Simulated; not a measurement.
# Screened interactions in FeSe2 (1T sheet)

Aim: U, U′ and J for the Fe t2g shell of FeSe2 (1T sheet).

Program: an electronic-structure code. Level of theory: non-magnetic PBE, then constrained RPA, plane waves, PAW. Results are calculated unless marked as measured.

### Step 1. The structure

The cell holds 3 atoms: 1 Fe and 2 Se. Its edges and angles: a = 3.345 Å, b = 3.345 Å, c = 29.711 Å, α = 90.0°, β = 90.0°, γ = 120.0°. Vacuum lies along c.

The structure was relaxed with PBE. The structure was generated from a model, not taken from a measurement. The runs that relaxed it are not among those shown. The program's search for lower electronic states was switched off, so nothing shows that the state found is the lowest. The default PAW set here is soft_2. Its files were made with PBE. The Coulomb interaction is cut off across the vacuum.

### Step 2. PBE bands and orbital weights

This step: DFT, PBE, plane waves, PAW.

input.yaml

```yaml
crystal:
  lattice:
    - [0.0, -2.36524439, 2.36524439]
    - [2.36524439, 0.0, -2.36524439]
    - [17.15388013, 17.15388013, 17.15388013]
  atoms:
    - { symbol: Fe, position: [0.0, 0.0, 0.318997104] }
    - { symbol: Se, position: [0.3333333333, 0.6666666667, 0.3660360886] }
    - { symbol: Se, position: [0.6666666667, 0.3333333333, 0.2719581195] }
  periodic: [true, true, false]
kpoints:
  mp_grid: { grid: [12, 12, 1] }
  band_path:
    path:
      - [0.0, 0.0, 0.0]
      - [0.5, 0.0, 0.0]
      - [0.33333333, 0.33333333, 0.0]
      - [0.0, 0.0, 0.0]
    npoints: 10
hamiltonian:
  xc: pbe
scf:
  occupations: { method: gaussian, width: 0.08 }
  n_extra_bands: 19
  max_iter: 150
  lower_state_search: "off"
output:
  eigenvalues: true
  forces: true
  stress: true
  fatbands: true
  write_density: true
  write_potential: true
  elf: true
  volumetric_format: npy
```

Started as:

```console
dft run input.yaml --threads 8 --pin off --max-ram 14745MiB --backend cpu --events-out ev --progress --plain --runs-dir out
```

Numbers of over 12 decimals in the logs are rounded to 6 here.

Log:

```text
scf.n_extra_bands = 19 over 24 filled bands (N_el = 48.0): the run solves 43 bands
Engine: dft, aarch64-unknown-linux-gnu
Pseudopotentials: kind: paw
Pseudopotential: Fe, paw, valence charge 16, recommended cutoff 420 eV (normal), Fe.paw
Pseudopotential: Se, paw, valence charge 16, recommended cutoff 420 eV (normal), Se.paw
Functional definition: PBE
  parameter kappa = 0.804
  parameter beta = 0.066725
  exchange = pbe_x(kappa = kappa, mu = beta*pi^2/3)
  correlation = pbe_c(beta = beta)
Crystal: 3 atoms, lattice volume = 287.896 Å³
Basis set: ecut = 420 eV, 5679 PW (Γ), exchange–correlation on 48×48×400 points (8 copies of the dense FFT grid, shifted against one another)
Bands: 43, of which v1, the nominal top of the filled ones, is band 24 counted from 1 (23 counted from 0)
Symmetry: 12 space group operations
Space group: P-3m1 (ITA 164), of the structure as read, at distance tolerance 6.6e-5 Å
k-points: 19 of 144
Non-local potential: Fe, projectors of the file, l = 0: 3, l = 1: 2, l = 2: 3, l = 3: 1
Non-local potential: Se, projectors of the file, l = 0: 2, l = 1: 2, l = 2: 3, l = 3: 1
PAW form: soft (Blöchl's): semilocal exchange-correlation on the pseudo side does not see the compensation charge
PAW one-centre angular grid: Fe, 590 points (default); XC on 64 Gauss nodes
PAW one-centre angular grid: Se, 590 points (default); XC on 64 Gauss nodes
Initial density: superposition of atomic densities (neutral atoms: chi_scale 0, normalization atom), corrected by the library's trained network
Initial wavefunctions: pseudopotential atomic-orbital guess
Functional: x = pbe(κ = 0.804, μ = 0.219515), c = pbe(β = 0.066725)
SCF iter   1: F=—  HF=-15419.108397 eV  |F-HF|=—  |Δ(HF+E_count)|=         —  Δρ=3.54e-3  dr2=3.64e-2  ethr=1.77e-3  ⟨swp⟩=10.5  Hψ=5311  notcnv=0  defer=137
preconditioner: auto → LDOS  [metal: Δε(μ)=0.030 eV  Ē_g=12.719 eV  σ=0.080 eV  W_gap=0.21  n_scr=18 (ndim 8)  ℏωp=9.8 eV  f_vac=0.780  D(μ)=5.94/eV (n_scr^D=18)  β→1.0]
SCF iter   2: F=—  HF=-15419.098976 eV  |F-HF|=—  |Δ(HF+E_count)|=   9.42e-3  Δρ=9.03e-4  dr2=4.92e-3  ethr=7.57e-5  ⟨swp⟩=3.2  Hψ=1567  notcnv=0  defer=242
SCF iter   3: F=—  HF=-15419.100654 eV  |F-HF|=—  |Δ(HF+E_count)|=   1.68e-3  Δρ=1.58e-3  dr2=5.82e-3  ethr=1.03e-5  ⟨swp⟩=3.1  Hψ=1216  notcnv=0  defer=242
SCF iter   4: F=—  HF=-15419.099997 eV  |F-HF|=—  |Δ(HF+E_count)|=   6.58e-4  Δρ=2.68e-4  dr2=1.93e-4  ethr=1.03e-5  ⟨swp⟩=2.4  Hψ=865  notcnv=0  defer=242
SCF iter   5: F=—  HF=-15419.100331 eV  |F-HF|=—  |Δ(HF+E_count)|=   3.34e-4  Δρ=2.17e-4  dr2=6.34e-5  ethr=4.03e-7  ⟨swp⟩=3.2  Hψ=1085  notcnv=0  defer=242
SCF iter   6: F=—  HF=-15419.100246 eV  |F-HF|=—  |Δ(HF+E_count)|=   8.49e-5  Δρ=5.41e-5  dr2=4.25e-6  ethr=1.32e-7  ⟨swp⟩=2.8  Hψ=964  notcnv=0  defer=242
SCF iter   7: F=—  HF=-15419.100251 eV  |F-HF|=—  |Δ(HF+E_count)|=   5.60e-6  Δρ=9.30e-6  dr2=1.31e-7  ethr=8.86e-9  ⟨swp⟩=2.4  Hψ=879  notcnv=0  defer=242
SCF iter   8: F=-15419.100253 eV  HF=-15419.100253 eV  |F-HF|=1.69e-8  |Δ(HF+E_count)|=   1.50e-6  Δρ=5.36e-6  dr2=7.80e-8  ethr=2.08e-10  ⟨swp⟩=30.2  Hψ=9440  notcnv=0
SCF 1 converged in 8 iterations: F = -15419.100253 eV  dr2 = 7.80e-8
  greatest PAW one-centre occupation: 1.000 electrons in one spin orbital (limit 2), on the Fe atom at site 0 (counted from 0), in its partial waves of l = 0
NSCF: frozen V_eff on 31 k-points
WARN: The input density's exchange-correlation potential varies sharply where the density is thin. Do not read a vacuum level from v_tot or v_xc, or from such a field of the output density. On a cell that repeats whose density bears no net charge and no dipole along the vacuum's axis use v_es (v_loc + v_h of the components); under efield.dipole_correction with no amplitude use v_es + v_field, which holds any external [...]
SCF converged after 8 iterations
Free energy (F): -15419.100253 eV
Harris-Foulkes:  -15419.100253 eV  (|F-HF|=1.69e-8)
Internal energy: -15419.080042 eV  (E = F + TS)
E sigma→0 (E₀):  -15419.090148 eV
Entropy (-TS):   -0.020210 eV (-6.737 meV/atom)
Fermi energy:    -5.110166 eV
--- Per-component energies (eV) ---
  E_band       = -1786.211109
  E_kinetic    = 589.478650
  E_local      = -136397.085872  (includes V_loc(G=0)·N_el)
  E_nonlocal   = -972.291379
  E_hartree    = 67601.752401
  E_xc         = -326.204958
  E_vxc        = -348.086621  (∫ρ·V_xc dr)
  E_paw        = -5189.088588  (= ΣΔE_a)
  E_vpaw       = 138.249283  (= ΣTr[D̂ρ^β])
  E_aug_tail   = -0.000360  (compensation charges beyond the density's cutoff)
  E_ewald      = 59274.360064
  E_smearing   = -0.020210  (= −TS)
  E_closure    = -0.000000  (closes the sum)
  Σ components = -15419.100253   (vs F -15419.100253, Δ=0.00e0)
--- Forces (eV/Å), atoms counted from 1 ---
  atom   1  Fe     0.00000000     0.00000000     0.00000000
  atom   2  Se    -0.01775844    -0.01775844    -0.01775844
  atom   3  Se     0.01775844     0.01775844     0.01775844
  max |Σ_I F_I| component: 3.47e-18 eV/Å
--- 2D stress c σ (N/m, compression-positive) ---
        0.051355      -0.025677      -0.025677
       -0.025677       0.051355      -0.025677
       -0.025677      -0.025677       0.051355
  P = ½ c Tr σ = 0.0770 N/m
--- Band table (eV; the first three rows and the last of 19) ---
  k-point 0: bands = [... 20 lower, -6.1521, -6.1521, -5.6550, -4.3357, -4.3357, -2.2046, -2.2046, -0.6719 (-0.6732°), ... 15 higher]
  k-point 1: bands = [... 20 lower, -6.3044, -6.2532, -5.7660, -4.5965, -4.3448, -2.7124, -2.3150, -0.5153 (-0.5168°), ... 15 higher]
  k-point 2: bands = [... 20 lower, -6.4744, -6.0812, -5.9156, -4.8652, -4.4488, -3.5229, -2.5198, -0.1247 (-0.1264°), ... 15 higher]
  k-point 18: bands = [... 20 lower, -7.7479, -7.7479, -5.7122, -5.2017, -5.2017, -3.5799, -3.5799, 1.2034, ... 15 higher]
  ° read free of the cell's end (the report's vacuum.weakly_bound_levels)
```

Run time: 4.2 s. Hardware: 8 threads of Arm Neoverse V2, shared host; peak memory 0.96 GiB.

Reading the cycles: dr2 is the Hartree energy of the density residual (eV), the measure of convergence; HF is the Harris–Foulkes estimate of the energy, which meets the free energy F at convergence.

Electronic bands along the path, in eV, zero at the Fermi level:

```csv
point,band 21,band 22,band 23,band 24,band 25,band 26,band 27,band 28
Γ,-1.04,-1.04,-0.54,0.77,0.77,2.91,2.91,4.44
halfway,-1.55,-1.08,-0.97,0.11,0.39,1.37,2.46,5.49
M,-2.19,-1.44,-1.14,-0.45,-0.17,2.22,2.42,5.26
halfway,-2.63,-2.34,-0.62,-0.28,-0.12,1.53,2.07,6.03
K,-2.64,-2.64,-0.60,-0.09,-0.09,1.53,1.53,6.31
halfway,-2.38,-1.15,-0.76,0.08,0.20,1.45,1.93,5.93
Γ,-1.04,-1.04,-0.54,0.77,0.77,2.91,2.91,4.44
```

Of the projections kept (Fe 3d, Se 4p), the largest for each band there; the rest of the weight can lie on other orbitals:

```csv
point,band 21,band 22,band 23,band 24,band 25,band 26,band 27,band 28
Γ,Fe 3d 0.98,Fe 3d 0.98,Fe 3d 0.81,Se 4p 0.99,Se 4p 0.99,Se 4p 0.69,Se 4p 0.69,Se 4p 0.03
M,Se 4p 0.97,Se 4p 0.97,Fe 3d 0.85,Fe 3d 1.00,Fe 3d 0.91,Fe 3d 0.46,Se 4p 0.62,Se 4p 0.16
K,Se 4p 0.56,Se 4p 0.56,Fe 3d 0.93,Fe 3d 0.82,Fe 3d 0.82,Fe 3d 0.50,Fe 3d 0.50,Se 4p 0.16
Γ,Fe 3d 0.98,Fe 3d 0.98,Fe 3d 0.81,Se 4p 0.99,Se 4p 0.99,Se 4p 0.69,Se 4p 0.69,Se 4p 0.03
```

Electrostatic potential energy in the ca plane at fractional y = 0.333, with atoms of Se within 0.2 Å of it. With pseudopotentials it is smooth inside the atoms' cores, unlike the true potential.

Ten even steps from '0' (-20 eV) to '9' (0 eV), each cell a mean:
```
99999999999999999861003677777889999999999999
99999999999999999710100588888899999999999999
99999999999999999601420389999999999999999999
99999999999999999700310489998999999999999999
99999999999999999840001678888899999999999999
99999999999999999974346667766789999999999999
99999999999999999998877545533579999999999999
99999999999999999998887534422479999999999999
99999999999999999987666656654689999999999999
```
Columns run along c (16.0 Å, from fractional 0.03 to 0.56 of the cell; values clipped at the 3rd and 97th percentile), rows up along a (3.3 Å). Atoms in or near the plane, at fractional coordinates: Se at (0.27, 0.67).

Valence density in the ca plane at fractional y = 0.333, with atoms of Se within 0.2 Å of it. It is the smooth field of the valence electrons, not physical close to the nuclei.

Values in e/Å³, 5 rows by 16 columns, each cell a mean:
```
 0  0  0  0  0  0  0  3  0  0  0  0  0  0  0  0
 0  0  0  0  0  0  1 18  1  0  0  0  0  0  0  0
 0  0  0  0  0  0  0  3  0  0  0  0  0  0  0  0
 0  0  0  0  0  0  0  0  0  0  0  0  0  0  0  0
 0  0  0  0  0  0  0  0  0  0  0  0  0  0  0  0
```
Columns run along c (16.0 Å, from fractional 0.03 to 0.56 of the cell), rows up along a (3.3 Å). Atoms in or near the plane, at fractional coordinates: Se at (0.27, 0.67).

### Step 3. Constrained RPA: Fe t2g + anion p, bands v8 to c1, 6×6×1 mesh, medium accuracy

Constrained RPA screens the interaction with every transition except those inside the target bands, which a later many-body model would treat itself.

This step: constrained RPA on PBE, plane waves, PAW.

input.yaml, the sections that differ from step 2:

```yaml
kpoints:
  mp_grid: { grid: [12, 12, 1] }
output:
  crpa:
    kmesh: [6, 6, 1]
    target_bands: [v8, c1]
    projections:
      - { species: Fe, l: d, shell: 3, orbitals: [dxz, dyz, dxy] }
      - { species: Se, l: p, shell: 4 }
  local_orbitals:
    kmesh: [12, 12, 1]
    orbitals:
      - { species: Fe, l: d, shell: 3, orbitals: [dxz, dyz, dxy] }
      - { species: Se, l: p, shell: 4 }
    window: { bands: [v8, c1] }
    seedname: lo
# crystal, hamiltonian, scf: as in step 2
```

Log:

```text
[...]
Crystal: 3 atoms, lattice volume = 287.896 Å³
Basis set: ecut = 420 eV, 5679 PW (Γ)
Bands: 43, of which v1, the nominal top of the filled ones, is band 24 counted from 1 (23 counted from 0)
Symmetry: 12 space group operations
[...]
k-points: 19 of 144
[...]
SCF iter   1: F=—  HF=-15419.108310 eV  |F-HF|=—  |Δ(HF+E_count)|=         —  Δρ=3.54e-3  dr2=3.64e-2  ethr=1.77e-3  ⟨swp⟩=10.5  Hψ=5278  notcnv=0  defer=139
[...]
SCF iter   8: F=-15419.100272 eV  HF=-15419.100272 eV  |F-HF|=5.35e-8  |Δ(HF+E_count)|=   1.42e-6  Δρ=5.42e-6  dr2=7.98e-8  ethr=2.08e-10  ⟨swp⟩=19.9  Hψ=6043  notcnv=0
SCF 1 converged in 8 iterations: F = -15419.100272 eV  dr2 = 7.98e-8
[...]
NSCF: frozen V_eff on 22 k-points
[...]
cRPA screening: q 1/36
cRPA screening: q 2/36
cRPA screening: q 6/36 (q-point 3)
cRPA screening: q 10/36 (q-point 4)
cRPA screening: q 12/36 (q-point 8)
cRPA screening: q 14/36 (q-point 9)
cRPA screening: q 18/36 (q-point 10)
cRPA screening: q 22/36 (q-point 11)
cRPA screening: q 26/36 (q-point 12)
cRPA screening: q 28/36 (q-point 15)
cRPA screening: q 30/36 (q-point 16)
cRPA screening: q 34/36 (q-point 17)
cRPA screening: q 36/36 (q-point 22)
SCF converged after 8 iterations
Free energy (F): -15419.100272 eV
[...]
Internal energy: -15419.080062 eV  (E = F + TS)
E sigma→0 (E₀):  -15419.090167 eV
Entropy (-TS):   -0.020210 eV (-6.737 meV/atom)
Fermi energy:    -5.110057 eV
[...]
--- Band table (eV; the first three rows and the last of 19) ---
  k-point 0: bands = [... 20 lower, -6.1520, -6.1520, -5.6549, -4.3356, -4.3356, -2.2045, -2.2045, -0.6701, ... 15 higher]
  k-point 1: bands = [... 20 lower, -6.3043, -6.2531, -5.7659, -4.5964, -4.3447, -2.7123, -2.3149, -0.5135, ... 15 higher]
  k-point 2: bands = [... 20 lower, -6.4743, -6.0811, -5.9155, -4.8651, -4.4487, -3.5228, -2.5197, -0.1231, ... 15 higher]
  k-point 18: bands = [... 20 lower, -7.7478, -7.7478, -5.7121, -5.2016, -5.2016, -3.5798, -3.5798, 1.2035, ... 15 higher]
  the weakly bound empty levels are not read free of the cell's end (no_gap_told)
--- cRPA (band scheme, projected local orbitals): target bands 17..25 (1-based), 9 Wannier function(s), 6×6×1 mesh, 50 bands' worth read of 55 solved, ecut_chi 136.0 eV, v(q+G=0) probe_charge, pair densities all_electron ---
  χ-basis size per q: N_G = 1019..1053
  window electrons = 16.0000, filled by tetrahedron_uncorrected; constrained ε̄⁻¹(q = 0, 0) head = 0.558608; min gauge Gram eig = 0.2750
  Kanamori averages over each shell's own Wannier functions (sites counted from 0, functions from 1):
  Each shell's averages of U are screened by what lies outside the whole window alone: parameters of one model of all the shells.
    Site 0, 3D, 3 of 5 d orbitals (Wannier functions 1, 2, 3; wannier90's mr 2, 3, 5):
      screened: U = 3.8236 eV, U' = 2.6620 eV, J = 0.5709 eV
      screened, to within: U = 6.8e-3 eV, U' = 6.8e-3 eV, J = 1.1e-3 eV
      bare: V = 21.3448 eV, V' = 19.7804 eV, J = 0.7757 eV
    Site 1, 4P, 3 of 3 p orbitals (Wannier functions 4, 5, 6; wannier90's mr 1, 2, 3):
      screened: U = 3.2467 eV, U' = 2.4041 eV, J = 0.2810 eV
      screened, to within: U = 4.5e-3 eV, U' = 4.5e-3 eV, J = 5.0e-4 eV
      bare: V = 10.7138 eV, V' = 8.8723 eV, J = 0.4690 eV
    Site 2, 4P, 3 of 3 p orbitals (Wannier functions 7, 8, 9; wannier90's mr 1, 2, 3):
      screened: U = 3.2467 eV, U' = 2.4041 eV, J = 0.2810 eV
      screened, to within: U = 4.5e-3 eV, U' = 4.5e-3 eV, J = 5.0e-4 eV
      bare: V = 10.7138 eV, V' = 8.8723 eV, J = 0.4690 eV
  Hermiticity witness max|P − P†| over intra, direct and exchange elements: 1.78e-14 eV (screened), 1.12e-16 eV (bare)
  Reality witness max|Im| over intra, direct and exchange elements: 1.80e-12 eV (screened), 9.87e-12 eV (bare)
```

Wall time 4.6 min (8 threads); peak memory 2.8 GiB; 35 min of CPU time.

Numbers from this step:

| Item | Value |
| --- | --- |
| U | 3.824 eV |
| U prime (inter-orbital) | 2.662 eV |
| J | 0.5709 eV |
| bare V | 21.34 eV |
| bare J | 0.7757 eV |
| stated bound on U | 0.006744 eV |
| U over bare V | 0.1791 |
| electrons in the window | 16.00 |
| head of the constrained inverse dielectric matrix | 0.5586 |
| least eigenvalue of the projection's overlap | 0.2750 |
| target functions | 9 |
| bands in the sums | 50 |
| r.m.s. miss of the model bands | 0.002103 eV |
| width of the target bands | 6.902 eV |
| weight of the projected orbitals in the window | 0.9565 |

On the Fe t2g shell, screening brings the on-site interaction from 21.3 eV down to U = 3.82 eV.

Kanamori averages over each shell's functions. Crpa shells, by row:

```csv
site,element,shell,orbitals,U (eV),U' (eV),J (eV),bare V (eV),bare V' (eV),bare J (eV),bound on U (eV)
1,Fe,3D,3,3.824,2.662,0.5709,21.34,19.78,0.7757,0.006744
2,Se,4P,3,3.247,2.404,0.281,10.71,8.872,0.469,0.00447
3,Se,4P,3,3.247,2.404,0.281,10.71,8.872,0.469,0.00447
```

Density-density elements U_iijj, eV. U matrix, by row:

```csv
orbital,Fe1 dxz,Fe1 dyz,Fe1 dxy,Se2 pz,Se2 px,Se2 py,Se3 pz,Se3 px,Se3 py
Fe1 dxz,3.824,2.662,2.662,1.452,1.9,1.42,1.352,1.352,1.673
Fe1 dyz,2.662,3.824,2.662,1.352,1.673,1.352,1.452,1.42,1.9
Fe1 dxy,2.662,2.662,3.824,1.42,1.9,1.452,1.42,1.452,1.9
Se2 pz,1.452,1.352,1.42,3.247,2.404,2.404,1.17,1.249,1.249
Se2 px,1.9,1.673,1.9,2.404,3.247,2.404,1.249,1.331,1.429
Se2 py,1.42,1.352,1.452,2.404,2.404,3.247,1.249,1.429,1.331
Se3 pz,1.352,1.452,1.42,1.17,1.249,1.249,3.247,2.404,2.404
Se3 px,1.352,1.42,1.452,1.249,1.331,1.429,2.404,3.247,2.404
Se3 py,1.673,1.9,1.9,1.249,1.429,1.331,2.404,2.404,3.247
```

Exchange elements U_ijji, eV. J matrix, by row:

```csv
orbital,Fe1 dxz,Fe1 dyz,Fe1 dxy,Se2 pz,Se2 px,Se2 py,Se3 pz,Se3 px,Se3 py
Fe1 dxz,-,0.571,0.571,0.019,0.148,0.004,0.002,0.002,0.134
Fe1 dyz,0.571,-,0.571,0.002,0.134,0.002,0.019,0.004,0.148
Fe1 dxy,0.571,0.571,-,0.004,0.148,0.019,0.004,0.019,0.148
Se2 pz,0.019,0.002,0.004,-,0.281,0.281,0.001,0.003,0.003
Se2 px,0.148,0.134,0.148,0.281,-,0.281,0.003,0.009,0.043
Se2 py,0.004,0.002,0.019,0.281,0.281,-,0.003,0.043,0.009
Se3 pz,0.002,0.019,0.004,0.001,0.003,0.003,-,0.281,0.281
Se3 px,0.002,0.004,0.019,0.003,0.009,0.043,0.281,-,0.281
Se3 py,0.134,0.148,0.148,0.003,0.043,0.009,0.281,0.281,-
```

Projected local orbitals of the target window. The electronic bands at the labelled points (eV, zero at the Fermi level; # counts the bands kept):

```csv
point,#5,#6,#7,#8,#9
Γ,-1.04,-1.04,-0.54,0.77,0.77
halfway,-1.55,-1.08,-0.97,0.11,0.39
M,-2.19,-1.44,-1.14,-0.45,-0.17
halfway,-2.63,-2.34,-0.62,-0.28,-0.12
K,-2.64,-2.64,-0.60,-0.09,-0.09
halfway,-2.38,-1.15,-0.76,0.08,0.20
Γ,-1.04,-1.04,-0.54,0.77,0.77
```

The same for Kohn-Sham, solved directly:

```csv
point,#5,#6,#7,#8,#9
Γ,-1.04,-1.04,-0.54,0.77,0.77
M,-2.19,-1.44,-1.14,-0.45,-0.17
K,-2.64,-2.64,-0.60,-0.09,-0.09
Γ,-1.04,-1.04,-0.54,0.77,0.77
```

The first set of electronic bands as a text plot (rows in eV):

```
    0.6 |*********                                       ********
    0.3 |   ****  **                                  *******
    0.1 |       **********            ***  **************
   -0.2 |               **************************
   -0.5 |***              **************************         ****
   -0.8 |   ******             ***                  *********
   -1.1 |**********************                     **     ******
   -1.4 |*********  **  ******                             ******
   -1.7 |         ******      *                   **     **
   -2.0 |     **        **     *               ***    *****
   -2.2 |                 **********         **     **
   -2.5 |       **                ***********         ***
   -2.8 |*********************             ****   ****   ********
   -3.1 | **              ***********        *******  ***    ***
   -3.4 |   **    **    **         * ********              **
   -3.7 |     **    ****            *          *******   **
   -4.0 |       **                   *       **       ***
   -4.3 |         ****                **            **
   -4.5 |         **  **                *  **     **  ***
   -4.8 |     ****  **  ****   *******************       **
   -5.1 |*****        **    ***         *******            ******
   -5.4 |                            ***
   -5.7 |               **         **
   -6.0 |                 *********
         Γ                   M           K                      Γ
```

Onsite levels, by row:

```csv
orbital,level less Fermi level (eV)
Fe1 dxz,-0.9761
Fe1 dyz,-0.9761
Fe1 dxy,-0.9761
Se2 pz,-2.905
Se2 px,-2.905
Se2 py,-2.905
Se3 pz,-2.905
Se3 px,-2.905
Se3 py,-2.905
```

Largest distinct elements between sites. Hoppings, by row:

```csv
from,to,cell,distance (Å),t (eV)
Se3 py,Se2 py,-1 -1 0,4.768,0.6764
Se2 px,Fe1 dxz,0 1 0,2.384,-0.6395
Se2 py,Se3 py,0 0 0,3.397,0.4159
Se3 px,Se3 py,-1 -1 0,3.345,-0.381
Se2 px,Se2 px,0 -1 0,3.345,0.3581
Se2 px,Se2 py,-1 -1 0,3.345,-0.2422
Fe1 dxz,Fe1 dxz,0 1 0,3.345,-0.2249
Se3 pz,Se2 py,0 -1 0,3.397,0.1965
Se3 py,Fe1 dyz,-1 0 0,5.297,-0.1007
Se2 py,Se3 py,2 1 0,7.503,0.0859
Se3 py,Se3 py,0 1 0,3.345,-0.0847
Se2 py,Fe1 dxz,1 0 0,4.108,-0.0741
```

[end of part 1 of 2]

[Paths, hosts, dates, memory and timing lines, banners, echoed tables and standing remarks are left out of the program output.]

[Logs are printed without paths, hosts, clocks, repeated set-up lines and the standing remarks that a program may print on its own settings, such as how far it seeks lower states.]

[Runs of the session that timed out or met a known fault of the program may be left out.]

[Hosts, paths, dates, database ids (printed as entryN), source tags and the programs' standing remarks are cut or masked in the printed files.]
